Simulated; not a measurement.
# Si on Be(0001): change of the work function, part 3 of 5

Wanted: Δφ(θ) for Si/Be(0001), starting from the bridge site.

Plane-wave DFT, PBE, built-in PAW (the session's first sound run).

So far, work function, upper face (eV): step 2 (the clean slab) 5.30.

## 3. Adsorbate added, k-mesh 5×5×1, coverage 0.111 ML (continued)

Running mean over 1.794 Å of the planar mean; the ramp of the sawtooth is left out. Electron's electrostatic potential energy less the Fermi level against z:

```
z (Å)  electron's electrostatic potential energy less the Fermi level (eV)
  3.5                                                                 5.31
  4.0                                                                 5.31
  4.5                                                                 5.31
  5.0                                                                 5.30
  5.5                                                                 5.30
  6.0                                                                 5.27
  6.5                                                                 5.17
  7.0                                                                 4.81
  7.5                                                                 3.54
  8.0                                                               0.0287
  8.5                                                                -4.20
  9.0                                                                -5.94
  9.5                                                                -6.26
 10.0                                                                -6.35
 10.5                                                                -6.41
 11.0                                                                -6.45
 11.5                                                                -6.46
 12.0                                                                -6.47
 12.5                                                                -6.47
 13.0                                                                -6.35
 13.5                                                                -6.16
 14.0                                                                -6.23
 14.5                                                                -6.05
 15.0                                                                -4.46
 15.5                                                                -1.02
 16.0                                                                 1.43
 16.5                                                                 2.47
 17.0                                                                 3.48
 17.5                                                                 4.49
 18.0                                                                 5.01
 18.5                                                                 5.17
 19.0                                                                 5.21
 19.5                                                                 5.22
 20.0                                                                 5.22
 20.5                                                                 5.22
 21.0                                                                 5.22
 21.5                                                                 5.22
 22.0                                                                 5.22
```

The relaxation took 9 steps and lowered the energy by 0.16 eV; the largest force on the free atoms ends at 0.0075 eV/Å.

The covered face has 5.22 eV, -0.08 eV against the clean one; the bare back face has moved by -0.00 eV, a measure of how thin the slab is.

## 4. Adsorbate added, k-mesh 8×8×1, coverage 0.25 ML

System of this step: Si/Be(0001). The cell holds 17 atoms: 16 Be and 1 Si. Its edges and angles: a = 4.580 Å, b = 4.580 Å, c = 25.276 Å, α = 90.0°, β = 90.0°, γ = 60.0°. Vacuum lies along c.

Another coverage, to see how the dipoles act on each other as their distance changes.

File input.yaml:

```yaml
crystal:
  lattice:
    - [4.58, 0.0, 0.0]
    - [2.29, 3.9663963494, 0.0]
    - [0.0, 0.0, 25.2760363396]
  atoms:
    - { symbol: Be, position: [0.3333333333, 0.3333333333, 0.3560684863] }
    - { symbol: Be, position: [0.0, 0.0, 0.4270533108] }
    - { symbol: Be, position: [0.3333333333, 0.3333333333, 0.4982820583] }
    - { symbol: Be, position: [0.0, 0.0, 0.5708404827] }
    - { symbol: Be, position: [0.3333333333, 0.8333333333, 0.3560684863] }
    - { symbol: Be, position: [0.0, 0.5, 0.4270533108] }
    - { symbol: Be, position: [0.3333333333, 0.8333333333, 0.4982820583] }
    - { symbol: Be, position: [0.0, 0.5, 0.5708404827] }
    - { symbol: Be, position: [0.8333333333, 0.3333333333, 0.3560684863] }
    - { symbol: Be, position: [0.5, 0.0, 0.4270533108] }
    - { symbol: Be, position: [0.8333333333, 0.3333333333, 0.4982820583] }
    - { symbol: Be, position: [0.5, 0.0, 0.5708404827] }
    - { symbol: Be, position: [0.8333333333, 0.8333333333, 0.3560684863] }
    - { symbol: Be, position: [0.5, 0.5, 0.4270533108] }
    - { symbol: Be, position: [0.8333333333, 0.8333333333, 0.4982820583] }
    - { symbol: Be, position: [0.5, 0.5, 0.5708404827] }
    - { symbol: Si, position: [0.25, 0.0, 0.6439315137] }
kpoints:
  mp_grid: { grid: [8, 8, 1] }
hamiltonian:
  xc: pbe
scf:
  occupations: { method: fermi_dirac, width: 0.1 }
  convergence: { dr2_threshold: 1.0e-08 }
efield:
  axis: 3
  dipole_correction: true
  ramp_position: 0.97
  ramp_width: 0.06
relax:
  f_tol: 0.02
  max_steps: 60
  constraints: [{ sites: [0, 1, 4, 5, 8, 9, 12, 13] }]
output:
  bader: true
  dos: { projected: true, e_range: [-8, 4] }
  write_potential: true
  write_density: true
  volumetric_format: npy
  elf: true
```

The run is started by

```
dft run input.yaml --threads 4 --pin off --max-ram 6144MiB --backend cpu --events-out ev --progress --plain --runs-dir out
```

Numbers of over 12 decimals in the logs are rounded to 6 here.

The program printed:

```text
[...]
Crystal: 17 atoms, lattice volume = 459.167 Å³
Basis set: ecut = 420 eV, 9019 PW (Γ), exchange–correlation on 64×64×360 points (8 copies of the dense FFT grid, shifted against one another)
Bands: 35, of which v1, the nominal top of the filled ones, is band 18 counted from 1 (17 counted from 0)
Symmetry: 2 space group operations
[...]
k-points: 21 of 64 (time reversal used)
[...]
SCF iter   1: F=—  HF=-2115.224086 eV  |F-HF|=—  |Δ(HF+E_count)|=         —  Δρ=2.96e-3  dr2=4.55e-1  ethr=1.77e-3  p=0.069 e·Å  D=2.70e-2 V/Å  ΔV_dip=-0.68 eV  dr2_dipole=6.47e-2  V_vac-E_F(+/−)=4.59/5.27 eV  ⟨swp⟩=12.6  Hψ=6831  notcnv=0  defer=87
[...]
SCF iter   8: F=-2115.188080 eV  HF=-2115.188080 eV  |F-HF|=2.05e-8  |Δ(HF+E_count)|=   1.14e-7  Δρ=7.60e-7  dr2=5.09e-9  ethr=2.78e-11  p=0.014 e·Å  D=5.49e-3 V/Å  ΔV_dip=-0.14 eV  dr2_dipole=1.87e-10  V_vac-E_F(+/−)=5.09/5.23 eV  ⟨swp⟩=18.1  Hψ=6250  notcnv=0
SCF 1 converged in 8 iterations: F = -2115.188080 eV  dr2 = 5.09e-9
[...]
relax step   1: F+E_penalty+E_count = -2115.18808028 eV  Δ(F+E_penalty+E_count) = +0.000e0 eV  max|allowed force component| = 6.937e-1 eV/Å  Δτ_max = 0.0000 Å  (8 SCF iters, accepted)
[...]
SCF iter   8: F=-2115.296487 eV  HF=-2115.296487 eV  |F-HF|=8.05e-9  |Δ(HF+E_count)|=   5.30e-8  Δρ=3.35e-7  dr2=7.14e-10  ethr=2.78e-11  p=0.014 e·Å  D=5.50e-3 V/Å  ΔV_dip=-0.14 eV  dr2_dipole=4.69e-11  V_vac-E_F(+/−)=5.08/5.22 eV  ⟨swp⟩=16.8  Hψ=5569  notcnv=0
SCF 2 converged in 8 iterations: F = -2115.296487 eV  dr2 = 7.14e-10
[...]
relax step   2: F+E_penalty+E_count = -2115.29648696 eV  Δ(F+E_penalty+E_count) = -1.084e-1 eV  max|allowed force component| = 2.949e-1 eV/Å  Δτ_max = 0.0707 Å  (8 SCF iters, accepted)
SCF iter   1: F=—  HF=-2115.329845 eV  |F-HF|=—  |Δ(HF+E_count)|=         —  Δρ=1.58e-3  dr2=4.75e-2  ethr=8.52e-4  p=0.014 e·Å  D=5.50e-3 V/Å  ΔV_dip=-0.14 eV  dr2_dipole=9.91e-3  V_vac-E_F(+/−)=5.06/5.20 eV  ⟨swp⟩=3.7  Hψ=2202  notcnv=0  defer=117
[...]
SCF iter   7: F=-2115.322207 eV  HF=-2115.322207 eV  |F-HF|=3.35e-8  |Δ(HF+E_count)|=   1.80e-7  Δρ=1.10e-6  dr2=8.27e-9  ethr=2.78e-11  p=0.016 e·Å  D=6.46e-3 V/Å  ΔV_dip=-0.16 eV  dr2_dipole=2.02e-10  V_vac-E_F(+/−)=5.05/5.22 eV  ⟨swp⟩=15.1  Hψ=5833  notcnv=0
SCF 3 converged in 7 iterations: F = -2115.322207 eV  dr2 = 8.27e-9
[...]
relax step   3: F+E_penalty+E_count = -2115.32220736 eV  Δ(F+E_penalty+E_count) = -2.572e-2 eV  max|allowed force component| = 2.392e-2 eV/Å  Δτ_max = 0.0664 Å  (7 SCF iters, accepted)
SCF iter   1: F=—  HF=-2115.322666 eV  |F-HF|=—  |Δ(HF+E_count)|=         —  Δρ=1.87e-4  dr2=7.28e-4  ethr=3.00e-5  p=0.016 e·Å  D=6.46e-3 V/Å  ΔV_dip=-0.16 eV  dr2_dipole=5.60e-8  V_vac-E_F(+/−)=5.05/5.22 eV  ⟨swp⟩=2.3  Hψ=1726  notcnv=0  defer=99
[...]
SCF iter   6: F=-2115.322426 eV  HF=-2115.322426 eV  |F-HF|=7.78e-9  |Δ(HF+E_count)|=   4.52e-8  Δρ=4.41e-7  dr2=1.84e-9  ethr=2.78e-11  p=0.017 e·Å  D=6.58e-3 V/Å  ΔV_dip=-0.17 eV  dr2_dipole=1.21e-10  V_vac-E_F(+/−)=5.05/5.22 eV  ⟨swp⟩=13.0  Hψ=4793  notcnv=0
SCF 4 converged in 6 iterations: F = -2115.322426 eV  dr2 = 1.84e-9
relax step   4: F+E_penalty+E_count = -2115.32242614 eV  Δ(F+E_penalty+E_count) = -2.188e-4 eV  max|allowed force component| = 4.509e-3 eV/Å  Δτ_max = 0.0097 Å  (6 SCF iters, accepted)
[...]
SCF converged after 6 iterations
Free energy (F): -2115.322426 eV
[...]
Internal energy: -2115.201069 eV  (E = F + TS)
E sigma→0 (E₀):  -2115.261747 eV
Entropy (-TS):   -0.121358 eV (-7.139 meV/atom)
Fermi energy:    -0.993635 eV
Dipole field:    D = 0.006571 V/Å  (p = 0.016675 e·Å, saw-weighted, corrected)
Work function:   Φ+ = 5.0520 eV   Φ− = 5.2181 eV
[...]
--- Forces (eV/Å), atoms counted from 1 ---
  atom   1  Be     0.06959921     0.06881761    -0.07506487
  atom   2  Be    -0.07627395     0.05140585    -0.01687241
  atom   3  Be     0.00097886    -0.00224084     0.00309986
  atom   4  Be     0.00032598    -0.00108816    -0.00171968
  atom   5  Be     0.00000000    -0.09466224    -0.23721327
  atom   6  Be     0.00000000    -0.00494382     0.23252866
  atom   7  Be     0.00000000     0.00165863    -0.00076545
  atom   8  Be     0.00000000     0.00450899    -0.00059562
  atom   9  Be    -0.06959921     0.06881761    -0.07506487
  atom  10  Be     0.07627395     0.05140585    -0.01687241
  atom  11  Be    -0.00097886    -0.00224084     0.00309986
  atom  12  Be    -0.00032598    -0.00108816    -0.00171968
  atom  13  Be     0.00000000    -0.03525747    -0.06489709
  atom  14  Be     0.00000000    -0.10690814     0.25456451
  atom  15  Be     0.00000000    -0.00107117    -0.00138493
  atom  16  Be     0.00000000     0.00045183     0.00153790
  atom  17  Si     0.00000000     0.00243416    -0.00265742
  max |Σ_I F_I| component: 3.10e-6 eV/Å
--- Band table (eV; the first three rows and the last of 21) ---
  k-point 0: bands = [... 14 lower, -2.9569, -2.9489, -2.9459, -2.5966, -1.1174, -0.2581, 0.6069, 1.4146, ... 13 higher]
  k-point 1: bands = [... 14 lower, -2.7384, -2.7362, -2.5468, -2.4682, -1.0194, -0.4333, 0.9240, 1.3472, ... 13 higher]
  k-point 2: bands = [... 14 lower, -2.5433, -2.1785, -2.0848, -1.9857, -0.7147, -0.4053, 1.3497, 1.6886, ... 13 higher]
  k-point 20: bands = [... 14 lower, -2.3764, -1.9372, -1.7493, -1.5327, -0.3821, -0.3389, 0.5320, 0.7666, ... 13 higher]
--- Relaxed structure (4 steps of the walk, 4 accepted, 0 SCFs on fresh bases) ---
  F+E_penalty+E_count = -2115.32242614 eV   max|allowed force component| = 4.509e-3 eV/Å
  atoms:
    - { symbol: Be, position: [0.333333, 0.333333, 0.356068] }
    - { symbol: Be, position: [0.0, 0.0, 0.427053] }
    - { symbol: Be, position: [0.331470, 0.336476, 0.498993] }
    - { symbol: Be, position: [-0.00102516, -0.00375768, 0.567530] }
    - { symbol: Be, position: [0.33333333335, 0.8333333333, 0.356068] }
    - { symbol: Be, position: [0.0, 0.5, 0.427053] }
    - { symbol: Be, position: [0.332825, 0.834350, 0.496738] }
    - { symbol: Be, position: [0.00780951, 0.484381, 0.575643] }
    - { symbol: Be, position: [0.833333, 0.333333, 0.356068] }
    - { symbol: Be, position: [0.5, 0.0, 0.427053] }
    - { symbol: Be, position: [0.832054, 0.336476, 0.498993] }
    - { symbol: Be, position: [0.504783, -0.00375768, 0.567530] }
    - { symbol: Be, position: [0.833333, 0.8333333333, 0.356068] }
    - { symbol: Be, position: [0.5, 0.5, 0.427053] }
    - { symbol: Be, position: [0.835991, 0.828018, 0.499046] }
    - { symbol: Be, position: [0.494304, 0.511391, 0.575579] }
    - { symbol: Si, position: [0.251400, -0.0028001, 0.643554] }
--- Bader charges: 17 sites ---
  site symbol  charge [e]  shift [e] shared [e]
     0     Be      0.1641     0.0001     0.1501
     1     Be      0.3699     0.0004     0.0433
     2     Be      0.5390     0.0006     0.4458
     3     Be     -0.4976     0.0016    -0.4976
     4     Be     -0.2920     0.0004    -0.3055
     5     Be      0.5549     0.0000     0.1406
     6     Be      0.0565     0.0010    -0.0822
     7     Be      0.4090     0.0016     0.4090
     8     Be      0.1646     0.0001     0.1506
     9     Be      0.3699     0.0004     0.0433
    10     Be      0.5393     0.0006     0.4461
    11     Be     -0.4976     0.0016    -0.4976
    12     Be      0.2683     0.0002     0.2573
    13     Be      0.6048     0.0004     0.1393
    14     Be      0.0548     0.0017    -0.0092
    15     Be      0.6828     0.0013     0.6828
    16     Si     -1.5161     0.0027    -1.5161
  maxima off the nuclei: 4, with 1.9748 electrons
[...]
charge, to which what the maxima have on the atom's side is counted
  estimated error of the sums over rays = 7.5e-4 e
```

The job ended after 2.6 min (4 threads of Arm Neoverse V2, shared host; peak memory 0.92 GiB).

The steps of the relaxation:

```
step  energy less that of the first step (eV)  largest force component (eV/Å)
   1                                   0.0000                          0.6937
   2                                  -0.1084                          0.2949
   3                                  -0.1341                          0.0239
   4                                  -0.1343                          0.0045
```

Forces are held to the 2 operations that the run works with; a distortion that breaks them can't arise in this run.

The atoms that moved most (Å):

```
atom      dx      dy      dz  length
 Be8   0.000  -0.062   0.121   0.136
Be16   0.000   0.045   0.120   0.128
Be12   0.013  -0.015  -0.084   0.086
 Be4  -0.013  -0.015  -0.084   0.086
 Be7   0.000   0.004  -0.039   0.039
Be15   0.000  -0.021   0.019   0.029
Be11   0.001   0.012   0.018   0.022
 Be3  -0.001   0.012   0.018   0.022
```

Final coordinates:

```xyz
17
Lattice="4.5800 0.0000 0.0000 2.2900 3.9664 0.0000 0.0000 0.0000 25.2760" Properties=species:S:1:pos:R:3
Be    2.2900    1.3221    9.0000
Be    0.0000    0.0000   10.7942
Be    2.2887    1.3346   12.6126
Be   -0.0133   -0.0149   14.3449
Be    3.4350    3.3053    9.0000
Be    1.1450    1.9832   10.7942
Be    3.4350    3.3094   12.5556
Be    1.1450    1.9212   14.5500
Be    4.5800    1.3221    9.0000
Be    2.2900    0.0000   10.7942
Be    4.5813    1.3346   12.6126
Be    2.3033   -0.0149   14.3449
Be    5.7250    3.3053    9.0000
Be    3.4350    1.9832   10.7942
Be    5.7250    3.2842   12.6139
Be    3.4350    2.0284   14.5484
Si    1.1450   -0.0111   16.2665
```

Numbers from this step:

```
energy at zero smearing        : -2115.2617 eV
work function, upper face      : 5.052 eV
work function, lower face      : 5.218 eV
dipole along the normal        : 0.01667 e·Å
step between the vacuum levels : -0.1661 eV
```

The density of states has structure finer than the step of the table below, so its rows give means over 0.5 eV, whole bins alone (the curve runs from -8 to 1.98 eV). Peaks (eV: height): -5.77: 7.59, -4.81: 9.94, -3.67: 10.2, -2.50: 13.6, -2.20: 10.8, -1.56: 18.7, -1.08: 8.00.

The density of states by energy, zero at the Fermi level; means over each step:

```
energy (eV)  density of states (states/eV a cell)
       -7.5                                  2.79
       -7.0                                  3.05
       -6.5                                  2.09
       -6.0                                  3.78
       -5.5                                  3.12
       -5.0                                  4.55
       -4.5                                  3.38
       -4.0                                  2.31
       -3.5                                  5.53
       -3.0                                  3.28
       -2.5                                  6.44
       -2.0                                  4.96
       -1.5                                  6.78
       -1.0                                  5.72
       -0.5                                  3.90
        0.0                                  2.98
        0.5                                  4.09
        1.0                                  2.63
        1.5                                  1.48
```

Projected DOS per atom over height of the atomic layer and energy from the Fermi level. Layers: Be4 Be4 Be4 Be4 Si from below.

Ten even steps from '_' (0.01 states/eV) to '@' (1.52 states/eV), each cell a mean:
```
________..
________..
________**
________**
________--
________--
________**
________@@
________==
..__..__%%
..______==
________..
........::
..______..
__..______
..........
..______..
........::
____..__..
________..
____..__::
__....__==
```
Columns: height of the atomic layer (Å) from 9 to 16.3; rows upwards: energy from the Fermi level (eV) from -7.96 to 1.95.

Valence density in the ca plane at fractional y = 0.000, with atoms of Be and Si within 0.2 Å of it. It is the smooth field of the valence electrons, not physical close to the nuclei.

Ten even steps from '0' (0.00 e/Å³) to '9' (0.43 e/Å³), each cell a mean:
```
01246666534556666653443322100000000000000000
01246665655555666665532110000000000000000000
01245555565555555665432100000000000000000000
01245655565555566665532100000000000000000000
01246666545555666654443211100000000000000000
01246666523566666642355443210000000000000000
01246666534566666643577777631000000000000000
01246665556655666555789867962100000000000000
01245555566555555556789623883100000000000000
01245655566655565556789735973100000000000000
01246666555666666655678878852000000000000000
01246666423566666642466555421000000000000000
```
Columns run along c (16.0 Å, from fractional 0.29 to 0.93 of the cell), rows up along a (4.6 Å). Atoms in or near the plane, at fractional coordinates: Be at (0.43, 0.00), Be at (0.57, 0.00), Be at (0.43, 0.50), Be at (0.57, 0.50), Si at (0.64, 0.25).

ELF in the ca plane at fractional y = 0.000, with atoms of Be and Si within 0.2 Å of it. It is the smooth field of the valence electrons, not physical close to the nuclei.

Ten even steps from '0' (0.00) to '9' (0.98), each cell a mean:
```
36788775200366777510035555665421000000000000
35676655433555556643344321111000000000000000
35554345666554335666654200000000000000000000
35665455555554445655554210000000000000000000
35777765311456677521134433443210000000000000
36788875100267777500036667887642100000000000
35788775100366777510157778999975310000000000
24666665434555566533567557999987420000000000
24554445566653235555666358999998520000000000
24555555555654345544666447999997520000000000
35677765311466677521367668999986410000000000
35788875100267777500046678999864200000000000
```
Columns run along c (16.0 Å, from fractional 0.29 to 0.93 of the cell), rows up along a (4.6 Å). Atoms in or near the plane, at fractional coordinates: Be at (0.43, 0.00), Be at (0.57, 0.00), Be at (0.43, 0.50), Be at (0.57, 0.50), Si at (0.64, 0.25).

Electrostatic potential energy in the ca plane at fractional y = 0.000, with atoms of Be and Si within 0.2 Å of it. With pseudopotentials it is smooth inside the atoms' cores, unlike the true potential.

Ten even steps from '0' (-44 eV) to '9' (4 eV), each cell a mean:
```
99998887301688888720268999999999999999999999
99987888766888778865689999999999999999999999
99876688888887678888899999999999999999999999
99987788877888778887889999999999999999999999
99988888533788888742479999999999999999999999
99999987200588888610168888999999999999999999
99998887401688888731268755799999999999999999
99987788756888778876676200489999999999999999
99876688888887678888885000179999999999999999
99887788877887678887886100279999999999999999
99988888533788888753477523689999999999999999
99999987200588888610168877899999999999999999
```
Columns run along c (16.0 Å, from fractional 0.29 to 0.93 of the cell; values clipped at the 3rd and 97th percentile), rows up along a (4.6 Å). Atoms in or near the plane, at fractional coordinates: Be at (0.43, 0.00), Be at (0.57, 0.00), Be at (0.43, 0.50), Be at (0.57, 0.50), Si at (0.64, 0.25).

The relaxation took 4 steps and lowered the energy by 0.13 eV; the largest force on the free atoms ends at 0.0045 eV/Å.

By hand: a sheet of dipoles makes a step −p/(ε₀A) in the electron's potential. With e/ε₀ = 180.95 V·Å, p = 0.01667 e·Å and A = 18.17 Å², that is −180.95 × (0.01667) / 18.17 = -0.166 eV, and the two vacuum levels of the run differ by -0.166 eV.

The covered face has 5.05 eV, -0.25 eV against the clean one; the bare back face has moved by -0.09 eV, a measure of how thin the slab is.

(Part 3 of 5 ends here.)

[Logs are printed without paths, hosts, clocks, repeated set-up lines and the standing remarks that a program may print on its own settings, such as how far it seeks lower states.]

[Hosts, paths, dates, database ids (printed as entryN), source tags and the programs' standing remarks are cut or masked in the printed files.]

[Maps of the electrostatic potential energy from the program leave out the sawtooth potential of an applied field or a dipole correction, so their vacuum need not be flat; planar profiles and work functions include it.]
